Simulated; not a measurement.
# Screened interactions in TiS2 (1H sheet)

How strongly is the local Coulomb interaction screened in TiS2 (1H sheet)?

Calculated with an electronic-structure code; non-magnetic PBE, then constrained RPA, plane waves, PAW.

## (1) Starting point

The cell holds 3 atoms: 1 Ti and 2 S. Its edges and angles: a = 3.342 Å, b = 3.342 Å, c = 30.002 Å, α = 90.0°, β = 90.0°, γ = 120.0°. Vacuum lies along c.

The structure was relaxed with PBE. The structure was generated from a model, not taken from a measurement. The runs that relaxed it are not among those shown. The program's search for lower electronic states was switched off, so nothing shows that the state found is the lowest. The default PAW set here is soft_2. Its files were made with PBE. The Coulomb interaction is cut off across the vacuum.

## (2) PBE bands and orbital weights

This step: DFT, PBE, plane waves, PAW.

File input.yaml:

```yaml
crystal:
  lattice:
    - [-2.89430591, 1.6710283, 0.0]
    - [0.0, -3.34205659, 0.0]
    - [0.0, 0.0, 30.0017365]
  atoms:
    - { symbol: Ti, position: [0.0, 0.0, 0.3131624804] }
    - { symbol: S, position: [0.3333333333, 0.6666666667, 0.363427911] }
    - { symbol: S, position: [0.3333333333, 0.6666666667, 0.2628970498] }
  periodic: [true, true, false]
kpoints:
  mp_grid: { grid: [12, 12, 1] }
  band_path:
    path:
      - [0.0, 0.0, 0.0]
      - [0.5, 0.0, 0.0]
      - [0.33333333, 0.33333333, 0.0]
      - [0.0, 0.0, 0.0]
    npoints: 10
hamiltonian:
  xc: pbe
scf:
  occupations: { method: gaussian, width: 0.08 }
  n_extra_bands: 19
  max_iter: 150
  lower_state_search: "off"
output:
  eigenvalues: true
  forces: true
  stress: true
  fatbands: true
  write_density: true
  write_potential: true
  elf: true
  volumetric_format: npy
```

Command:

```console
> dft run input.yaml --threads 4 --pin off --max-ram 14745MiB --backend cpu --events-out ev --progress --plain --runs-dir out
```

Numbers of over 12 decimals in the logs are rounded to 6 here.

What it wrote:

```text
scf.n_extra_bands = 19 over 12 filled bands (N_el = 24.0): the run solves 31 bands
Engine: dft, aarch64-unknown-linux-gnu
Pseudopotentials: kind: paw
Pseudopotential: Ti, paw, valence charge 12, recommended cutoff 420 eV (normal), Ti.paw
Pseudopotential: S, paw, valence charge 6, recommended cutoff 420 eV (normal), S.paw
Functional definition: PBE
  parameter kappa = 0.804
  parameter beta = 0.066725
  exchange = pbe_x(kappa = kappa, mu = beta*pi^2/3)
  correlation = pbe_c(beta = beta)
Crystal: 3 atoms, lattice volume = 290.205 Å³
Basis set: ecut = 420 eV, 5741 PW (Γ), exchange–correlation on 48×48×432 points (8 copies of the dense FFT grid, shifted against one another)
Bands: 31, of which v1, the nominal top of the filled ones, is band 12 counted from 1 (11 counted from 0)
Symmetry: 12 space group operations
Space group: P-6m2 (ITA 187), of the structure as read, at distance tolerance 6.6e-5 Å
k-points: 19 of 144 (time reversal used)
Non-local potential: Ti, projectors of the file, l = 0: 3, l = 1: 2, l = 2: 3, l = 3: 1
Non-local potential: S, projectors of the file, l = 0: 2, l = 1: 2, l = 2: 2
PAW form: soft (Blöchl's): semilocal exchange-correlation on the pseudo side does not see the compensation charge
PAW one-centre angular grid: Ti, 590 points (default); XC on 64 Gauss nodes
PAW one-centre angular grid: S, 110 points (default); XC on 64 Gauss nodes
Initial density: superposition of atomic densities (neutral atoms: chi_scale 0, normalization atom), corrected by the library's trained network
Initial wavefunctions: pseudopotential atomic-orbital guess
Functional: x = pbe(κ = 0.804, μ = 0.219515), c = pbe(β = 0.066725)
SCF iter   1: F=—  HF=-4307.259077 eV  |F-HF|=—  |Δ(HF+E_count)|=         —  Δρ=2.89e-3  dr2=4.80e-2  ethr=1.77e-3  ⟨swp⟩=10.7  Hψ=4613  notcnv=0  defer=126
preconditioner: auto → none  [insulator: Δε(μ)=0.828 eV  Ē_g=12.551 eV  σ=0.080 eV  W_gap=1.00  n_scr=16 (ndim 8)  ℏωp=8.7 eV  f_vac=0.769  D(μ)=0.00/eV (n_scr^D=0)  ε∞_Penn≈1.5]
SCF iter   2: F=—  HF=-4307.295809 eV  |F-HF|=—  |Δ(HF+E_count)|=   3.67e-2  Δρ=7.25e-3  dr2=3.55e-1  ethr=2.00e-4  ⟨swp⟩=3.7  Hψ=1115  notcnv=0  defer=264  recentre
SCF iter   3: F=—  HF=-4307.256814 eV  |F-HF|=—  |Δ(HF+E_count)|=   3.90e-2  Δρ=1.91e-3  dr2=1.47e-2  ethr=2.00e-4  ⟨swp⟩=2.4  Hψ=554  notcnv=0  defer=264
SCF iter   4: F=—  HF=-4307.257027 eV  |F-HF|=—  |Δ(HF+E_count)|=   2.13e-4  Δρ=8.23e-4  dr2=9.09e-4  ethr=6.13e-5  ⟨swp⟩=2.1  Hψ=502  notcnv=0  defer=263
SCF iter   5: F=—  HF=-4307.258026 eV  |F-HF|=—  |Δ(HF+E_count)|=   9.99e-4  Δρ=1.77e-4  dr2=1.48e-4  ethr=3.79e-6  ⟨swp⟩=3.1  Hψ=664  notcnv=0  defer=263
SCF iter   6: F=—  HF=-4307.258032 eV  |F-HF|=—  |Δ(HF+E_count)|=   6.11e-6  Δρ=7.47e-5  dr2=3.63e-5  ethr=6.15e-7  ⟨swp⟩=2.5  Hψ=546  notcnv=0  defer=263
SCF iter   7: F=—  HF=-4307.257960 eV  |F-HF|=—  |Δ(HF+E_count)|=   7.22e-5  Δρ=2.42e-5  dr2=3.92e-6  ethr=1.51e-7  ⟨swp⟩=1.7  Hψ=663  notcnv=0  defer=265
SCF iter   8: F=-4307.257960 eV  HF=-4307.257960 eV  |F-HF|=2.74e-8  |Δ(HF+E_count)|=   9.19e-8  Δρ=3.88e-6  dr2=5.58e-8  ethr=4.17e-10  ⟨swp⟩=29.0  Hψ=8024  notcnv=0
SCF 1 converged in 8 iterations: F = -4307.257960 eV  dr2 = 5.58e-8
  greatest PAW one-centre occupation: 0.999 electrons in one spin orbital (limit 2), on the Ti atom at site 0 (counted from 0), in its partial waves of l = 0
NSCF: frozen V_eff on 31 k-points
SCF converged after 8 iterations
Free energy (F): -4307.257960 eV
Harris-Foulkes:  -4307.257960 eV  (|F-HF|=2.74e-8)
Internal energy: -4307.257960 eV  (E = F + TS)
E sigma→0 (E₀):  -4307.257960 eV
Fermi energy:    -6.407812 eV
--- Per-component energies (eV) ---
  E_band       = -542.275105
  E_kinetic    = 485.241220
  E_local      = -34286.853993  (includes V_loc(G=0)·N_el)
  E_nonlocal   = 63.418333
  E_hartree    = 16836.114701
  E_xc         = -292.075603
  E_vxc        = -297.261000  (∫ρ·V_xc dr)
  E_paw        = -2247.138990  (= ΣΔE_a)
  E_vpaw       = -179.072588  (= ΣTr[D̂ρ^β])
  E_aug_tail   = 0.000131  (compensation charges beyond the density's cutoff)
  E_ewald      = 15134.036241
  E_smearing   = -0.000000  (= −TS)
  E_closure    = -0.000000  (closes the sum)
  Σ components = -4307.257960   (vs F -4307.257960, Δ=0.00e0)
--- Forces (eV/Å), atoms counted from 1 ---
  atom   1  Ti    -0.00000000     0.00000000     0.00000000
  atom   2  S     -0.00000000     0.00000000     0.00040607
  atom   3  S     -0.00000000     0.00000000    -0.00040607
  max |Σ_I F_I| component: 2.22e-16 eV/Å
--- 2D stress c σ (N/m, compression-positive) ---
        0.042167       0.000000       0.000000
        0.000000       0.042167       0.000000
        0.000000       0.000000       0.000000
  P = ½ c Tr σ = 0.0422 N/m
--- Band table (eV; the first three rows and the last of 19) ---
  k-point 0: bands = [... 8 lower, -7.9606, -7.2029, -7.0068, -7.0068, -4.9707, -3.5381, -3.5381, -3.3011, ... 15 higher]
  k-point 1: bands = [... 8 lower, -7.9122, -7.5133, -7.1343, -6.8660, -5.0504, -3.6377, -3.4526, -3.4157, ... 15 higher]
  k-point 2: bands = [... 8 lower, -8.0501, -7.7801, -7.4396, -6.8616, -5.3195, -3.6828, -3.6590, -3.6117, ... 15 higher]
  k-point 18: bands = [... 8 lower, -9.8342, -9.2133, -8.6961, -7.2700, -5.4250, -4.4286, -3.2412, -3.0319, ... 15 higher]
  ° read free of the cell's end (the report's vacuum.weakly_bound_levels)
```

Run time: 15 s. Hardware: 4 threads of Arm Neoverse V1, shared host; peak memory 0.65 GiB; 57 s of CPU time.

This step gave:

| Quantity | Value |
| --- | --- |
| filled bands | 12 |
| gap | 0.7384 eV |
| valence top at | k = (0.100, 0.100, 0.000) |
| conduction bottom at | k = (0.400, 0.000, 0.000) |
| least direct gap | 1.026 eV |

The gap is indirect, with the least direct gap 0.29 eV higher.

Electronic bands along the path, in eV, zero at the Fermi level:

| point | band 9 | band 10 | band 11 | band 12 | band 13 | band 14 | band 15 | band 16 |
| --- | --- | --- | --- | --- | --- | --- | --- | --- |
| Γ | -1.55 | -0.80 | -0.60 | -0.60 | 1.44 | 2.87 | 2.87 | 3.11 |
| halfway | -2.31 | -1.38 | -1.19 | -0.57 | 0.71 | 2.56 | 2.68 | 2.95 |
| M | -3.00 | -1.94 | -0.86 | -0.73 | 0.41 | 2.28 | 2.64 | 3.79 |
| halfway | -2.95 | -2.15 | -1.95 | -0.77 | 0.70 | 2.26 | 2.81 | 3.54 |
| K | -3.43 | -2.81 | -2.29 | -0.86 | 0.98 | 1.98 | 3.17 | 3.38 |
| halfway | -2.50 | -1.84 | -1.43 | -0.42 | 0.60 | 2.43 | 2.69 | 2.82 |
| Γ | -1.55 | -0.80 | -0.60 | -0.60 | 1.44 | 2.87 | 2.87 | 3.11 |

Of the projections kept (Ti 3d, S 3p), the largest for each band there; the rest of the weight can lie on other orbitals:

| point | band 9 | band 10 | band 11 | band 12 | band 13 | band 14 | band 15 | band 16 |
| --- | --- | --- | --- | --- | --- | --- | --- | --- |
| Γ | Ti 3d 0.52 | S 3p 0.99 | S 3p 0.53 | S 3p 0.53 | Ti 3d 0.75 | Ti 3d 0.52 | Ti 3d 0.52 | S 3p 0.52 |
| M | S 3p 0.73 | S 3p 0.57 | S 3p 0.91 | S 3p 0.80 | Ti 3d 0.71 | Ti 3d 0.93 | Ti 3d 0.88 | Ti 3d 0.57 |
| K | S 3p 0.86 | S 3p 0.74 | S 3p 0.97 | S 3p 0.69 | Ti 3d 0.89 | Ti 3d 0.90 | Ti 3d 0.76 | Ti 3d 0.59 |
| Γ | Ti 3d 0.52 | S 3p 0.99 | S 3p 0.53 | S 3p 0.53 | Ti 3d 0.75 | Ti 3d 0.52 | Ti 3d 0.52 | S 3p 0.52 |

ELF in the ca plane at fractional y = 0.667, with atoms of S within 0.2 Å of it. It is the smooth field of the valence electrons, not physical close to the nuclei.

Ten even steps from '0' (0.00) to '9' (0.93), each cell a mean:
```
00000000000000000123332111133321000000000000
00000000000000000001221111112110000000000000
00000000000000001346664101366653200000000000
00000000000000135788887413788888631000000000
00000000000001358998578524885799863100000000
00000000000001368995037524750399974200000000
00000000000001368996258524762599974100000000
00000000000000247899888524788899752100000000
00000000000000013578886211578876420000000000
```
Columns run along c (16.0 Å, from fractional 0.02 to 0.55 of the cell), rows up along a (3.3 Å). Atoms in or near the plane, at fractional coordinates: S at (0.36, 0.33), S at (0.26, 0.33).

Electrostatic potential energy in the ca plane at fractional y = 0.667, with atoms of S within 0.2 Å of it. With pseudopotentials it is smooth inside the atoms' cores, unlike the true potential.

Ten even steps from '0' (-40 eV) to '9' (0 eV), each cell a mean:
```
99999999999999999999988656789999999999999999
99999999999999999999987656789999999999999999
99999999999999999998888767788899999999999999
99999999999999999985457888764579999999999999
99999999999999999850005888610038999999999999
99999999999999999820103788401017999999999999
99999999999999999830003888500027999999999999
99999999999999999963136888741258999999999999
99999999999999999988778777877789999999999999
```
Columns run along c (16.0 Å, from fractional 0.02 to 0.55 of the cell; values clipped at the 3rd and 97th percentile), rows up along a (3.3 Å). Atoms in or near the plane, at fractional coordinates: S at (0.36, 0.33), S at (0.26, 0.33).

## (3) Constrained RPA: Ti d, bands c1 to c5, 6×6×1 mesh, medium accuracy

Constrained RPA screens the interaction with every transition except those inside the target bands, which a later many-body model would treat itself.

This step: constrained RPA on PBE, plane waves, PAW.

input.yaml, the sections that differ from step 2:

```yaml
kpoints:
  mp_grid: { grid: [12, 12, 1] }
output:
  crpa:
    kmesh: [6, 6, 1]
    target_bands: [c1, c5]
    projections: [{ species: Ti, l: d, shell: 3 }]
  local_orbitals:
    kmesh: [12, 12, 1]
    orbitals: [{ species: Ti, l: d, shell: 3 }]
    window: { bands: [c1, c5] }
    seedname: lo
# crystal, hamiltonian, scf: as in step 2
```

What it wrote:

```text
[...]
Crystal: 3 atoms, lattice volume = 290.205 Å³
Basis set: ecut = 420 eV, 5741 PW (Γ)
Bands: 31, of which v1, the nominal top of the filled ones, is band 12 counted from 1 (11 counted from 0)
Symmetry: 12 space group operations
[...]
k-points: 19 of 144 (time reversal used)
[...]
SCF iter   1: F=—  HF=-4307.259143 eV  |F-HF|=—  |Δ(HF+E_count)|=         —  Δρ=2.89e-3  dr2=4.80e-2  ethr=1.77e-3  ⟨swp⟩=10.7  Hψ=4613  notcnv=0  defer=125
[...]
SCF iter   8: F=-4307.258062 eV  HF=-4307.258062 eV  |F-HF|=3.71e-8  |Δ(HF+E_count)|=   2.03e-8  Δρ=3.96e-6  dr2=5.92e-8  ethr=4.17e-10  ⟨swp⟩=18.2  Hψ=5938  notcnv=0
SCF 1 converged in 8 iterations: F = -4307.258062 eV  dr2 = 5.92e-8
[...]
NSCF: frozen V_eff on 22 k-points
[...]
cRPA screening: q 1/36
cRPA screening: q 2/36
cRPA screening: q 8/36 (q-point 3)
cRPA screening: q 14/36 (q-point 4)
cRPA screening: q 17/36 (q-point 8)
cRPA screening: q 23/36 (q-point 9)
cRPA screening: q 35/36 (q-point 15)
SCF converged after 8 iterations
Free energy (F): -4307.258062 eV
[...]
Internal energy: -4307.258062 eV  (E = F + TS)
E sigma→0 (E₀):  -4307.258062 eV
Fermi energy:    -6.407707 eV
[...]
--- Band table (eV; the first three rows and the last of 19) ---
  k-point 0: bands = [... 8 lower, -7.9605, -7.2027, -7.0067, -7.0067, -4.9706, -3.5380, -3.5380, -3.3010, ... 15 higher]
  k-point 1: bands = [... 8 lower, -7.9120, -7.5132, -7.1342, -6.8659, -5.0503, -3.6376, -3.4525, -3.4156, ... 15 higher]
  k-point 2: bands = [... 8 lower, -8.0500, -7.7800, -7.4395, -6.8615, -5.3194, -3.6827, -3.6589, -3.6116, ... 15 higher]
  k-point 18: bands = [... 8 lower, -9.8341, -9.2132, -8.6960, -7.2699, -5.4249, -4.4285, -3.2411, -3.0318, ... 15 higher]
  ° read free of the cell's end (the report's vacuum.weakly_bound_levels)
  °? not known for the slab's own: over its row's bound_up_to_ev there, or no deeper under its free states than its continued_xc_part_ev in size
--- cRPA (band scheme, projected local orbitals): target bands 13..17 (1-based), 5 Wannier function(s), 6×6×1 mesh, 34 bands' worth read of 39 solved, ecut_chi 136.0 eV, v(q+G=0) probe_charge, pair densities all_electron ---
  χ-basis size per q: N_G = 1019..1059
  window electrons = 0.0000, filled by tetrahedron_uncorrected; constrained ε̄⁻¹(q = 0, 0) head = 0.497372; min gauge Gram eig = 0.4626
  Kanamori averages over each shell's own Wannier functions (sites counted from 0, functions from 1):
    Site 0, 3D, 5 of 5 d orbitals (Wannier functions 1, 2, 3, 4, 5; wannier90's mr 1, 2, 3, 4, 5):
      screened: U = 2.4541 eV, U' = 1.8787 eV, J = 0.2685 eV
      screened d-shell averages: U_bar = F0 = 1.9937 eV, J_bar = 0.3836 eV
      screened, to within: U = 4.3e-3 eV, U' = 4.3e-3 eV, J = 3.6e-4 eV
      screened d-shell averages, to within: U_bar = 3.6e-3 eV, J_bar = 5.4e-4 eV
      bare: V = 12.5324 eV, V' = 11.6695 eV, J = 0.3972 eV
      bare d-shell averages: V_bar = F0 = 11.8420 eV, J_bar = 0.5698 eV
  Hermiticity witness max|P − P†| over intra, direct and exchange elements: 2.13e-14 eV (screened), 1.78e-15 eV (bare)
  Reality witness max|Im| over intra, direct and exchange elements: 1.47e-9 eV (screened), 1.30e-11 eV (bare)
```

Run time: 2.3 min. Hardware: 4 threads; peak memory 1.8 GiB.

Numbers from this step:

* U: 2.454 eV
* U prime (inter-orbital): 1.879 eV
* J: 0.2685 eV
* bare V: 12.53 eV
* bare J: 0.3972 eV
* stated bound on U: 0.004225 eV
* U over bare V: 0.1958
* electrons in the window: 0
* head of the constrained inverse dielectric matrix: 0.4974
* least eigenvalue of the projection's overlap: 0.4626
* target functions: 5
* bands in the sums: 34
* r.m.s. miss of the model bands: 6.23e-4 eV
* width of the target bands: 3.701 eV
* weight of the projected orbitals in the window: 0.6848

On the Ti d shell, screening brings the on-site interaction from 12.5 eV down to U = 2.45 eV.

Kanamori averages over each shell's functions. Crpa shells, by row:

| site | element | shell | orbitals | U (eV) | U' (eV) | J (eV) | bare V (eV) | bare V' (eV) | bare J (eV) | bound on U (eV) |
| --- | --- | --- | --- | --- | --- | --- | --- | --- | --- | --- |
| 1 | Ti | 3D | 5 | 2.454 | 1.879 | 0.2685 | 12.53 | 11.67 | 0.3972 | 0.004225 |

Density-density elements U_iijj, eV. U matrix, by row:

| orbital | Ti1 dz2 | Ti1 dxz | Ti1 dyz | Ti1 dx2-y2 | Ti1 dxy |
| --- | --- | --- | --- | --- | --- |
| Ti1 dz2 | 2.846 | 2.034 | 2.034 | 1.878 | 1.878 |
| Ti1 dxz | 2.034 | 2.297 | 1.759 | 1.797 | 1.804 |
| Ti1 dyz | 2.034 | 1.759 | 2.297 | 1.804 | 1.797 |
| Ti1 dx2-y2 | 1.878 | 1.797 | 1.804 | 2.415 | 2.002 |
| Ti1 dxy | 1.878 | 1.804 | 1.797 | 2.002 | 2.415 |

Exchange elements U_ijji, eV. J matrix, by row:

| orbital | Ti1 dz2 | Ti1 dxz | Ti1 dyz | Ti1 dx2-y2 | Ti1 dxy |
| --- | --- | --- | --- | --- | --- |
| Ti1 dz2 | - | 0.217 | 0.217 | 0.365 | 0.365 |
| Ti1 dxz | 0.217 | - | 0.269 | 0.266 | 0.257 |
| Ti1 dyz | 0.217 | 0.269 | - | 0.257 | 0.266 |
| Ti1 dx2-y2 | 0.365 | 0.266 | 0.257 | - | 0.207 |
| Ti1 dxy | 0.365 | 0.257 | 0.266 | 0.207 | - |

Projected local orbitals of the target window. The electronic bands at the labelled points (eV, zero at the Fermi level; # counts the bands kept):

| point | #1 | #2 | #3 | #4 |
| --- | --- | --- | --- | --- |
| Γ | 1.44 | 2.87 | 2.87 | 3.11 |
| halfway | 0.71 | 2.56 | 2.68 | 2.95 |
| M | 0.41 | 2.28 | 2.64 | 3.79 |
| halfway | 0.70 | 2.26 | 2.81 | 3.54 |
| K | 0.98 | 1.98 | 3.17 | 3.38 |
| halfway | 0.60 | 2.43 | 2.69 | 2.82 |
| Γ | 1.44 | 2.87 | 2.87 | 3.11 |

The same for Kohn-Sham, solved directly:

| point | #1 | #2 | #3 | #4 |
| --- | --- | --- | --- | --- |
| Γ | 1.44 | 2.87 | 2.87 | 3.11 |
| M | 0.41 | 2.28 | 2.64 | 3.79 |
| K | 0.98 | 1.98 | 3.17 | 3.38 |
| Γ | 1.44 | 2.87 | 2.87 | 3.11 |

The first set of electronic bands as a text plot (rows in eV, shown from 0.4 to 3.0 only):

```
    3.0 |   **    **                 *            **       *****
    2.9 |*******                    *        **     **     **   *
    2.8 |   ******                **                  **********
    2.7 |       ******************             ************
    2.5 |         **                                  ***
    2.4 |           **                         *******
    2.3 |             *************          **
    2.2 |                          **
    2.1 |                            ***   **
    2.0 |                               ***
    1.9 |
    1.8 |
    1.7 |
    1.5 |
    1.4 |***                                                 ****
    1.3 |   **                                             **
    1.2 |     **
    1.1 |                                                **
    1.0 |       **                      ***
    0.9 |                            ***   **
    0.8 |                           *        **       ***
    0.7 |         **              **                **
    0.5 |           **          **             *****
    0.4 |             **********
         Γ                   M           K                      Γ
```

Onsite levels, by row:

| orbital | level less Fermi level (eV) |
| --- | --- |
| Ti1 dz2 | 1.742 |
| Ti1 dxz | 3.495 |
| Ti1 dyz | 3.495 |
| Ti1 dx2-y2 | 2.064 |
| Ti1 dxy | 2.064 |

Largest distinct elements between sites. Hoppings, by row:

| from | to | cell | distance (Å) | t (eV) |
| --- | --- | --- | --- | --- |
| Ti1 dz2 | Ti1 dx2-y2 | -1 -1 0 | 3.342 | 0.3539 |
| Ti1 dz2 | Ti1 dxy | 1 1 0 | 3.342 | 0.3489 |
| Ti1 dx2-y2 | Ti1 dxy | 1 1 0 | 3.342 | -0.3085 |
| Ti1 dxy | Ti1 dz2 | 0 -1 0 | 3.342 | 0.2641 |
| Ti1 dx2-y2 | Ti1 dz2 | 0 1 0 | 3.342 | -0.2504 |
| Ti1 dx2-y2 | Ti1 dxy | 0 1 0 | 3.342 | 0.2163 |
| Ti1 dxy | Ti1 dxy | 0 1 0 | 3.342 | 0.2111 |
| Ti1 dxz | Ti1 dyz | -2 0 0 | 6.684 | -0.1637 |
| Ti1 dx2-y2 | Ti1 dx2-y2 | 1 0 0 | 3.342 | 0.1578 |
| Ti1 dyz | Ti1 dyz | 0 1 0 | 3.342 | -0.1385 |
| Ti1 dxz | Ti1 dxz | 1 1 0 | 3.342 | -0.1281 |
| Ti1 dx2-y2 | Ti1 dxy | -1 0 0 | 3.342 | -0.124 |

(Part 1 of 2 ends here.)

[Paths, hosts, dates, memory and timing lines, banners, echoed tables and standing remarks are left out of the program output.]

[Logs are printed without paths, hosts, clocks, repeated set-up lines and the standing remarks that a program may print on its own settings, such as how far it seeks lower states.]

[Runs of the session that timed out or met a known fault of the program may be left out.]

[Hosts, paths, dates, database ids (printed as entryN), source tags and the programs' standing remarks are cut or masked in the printed files.]
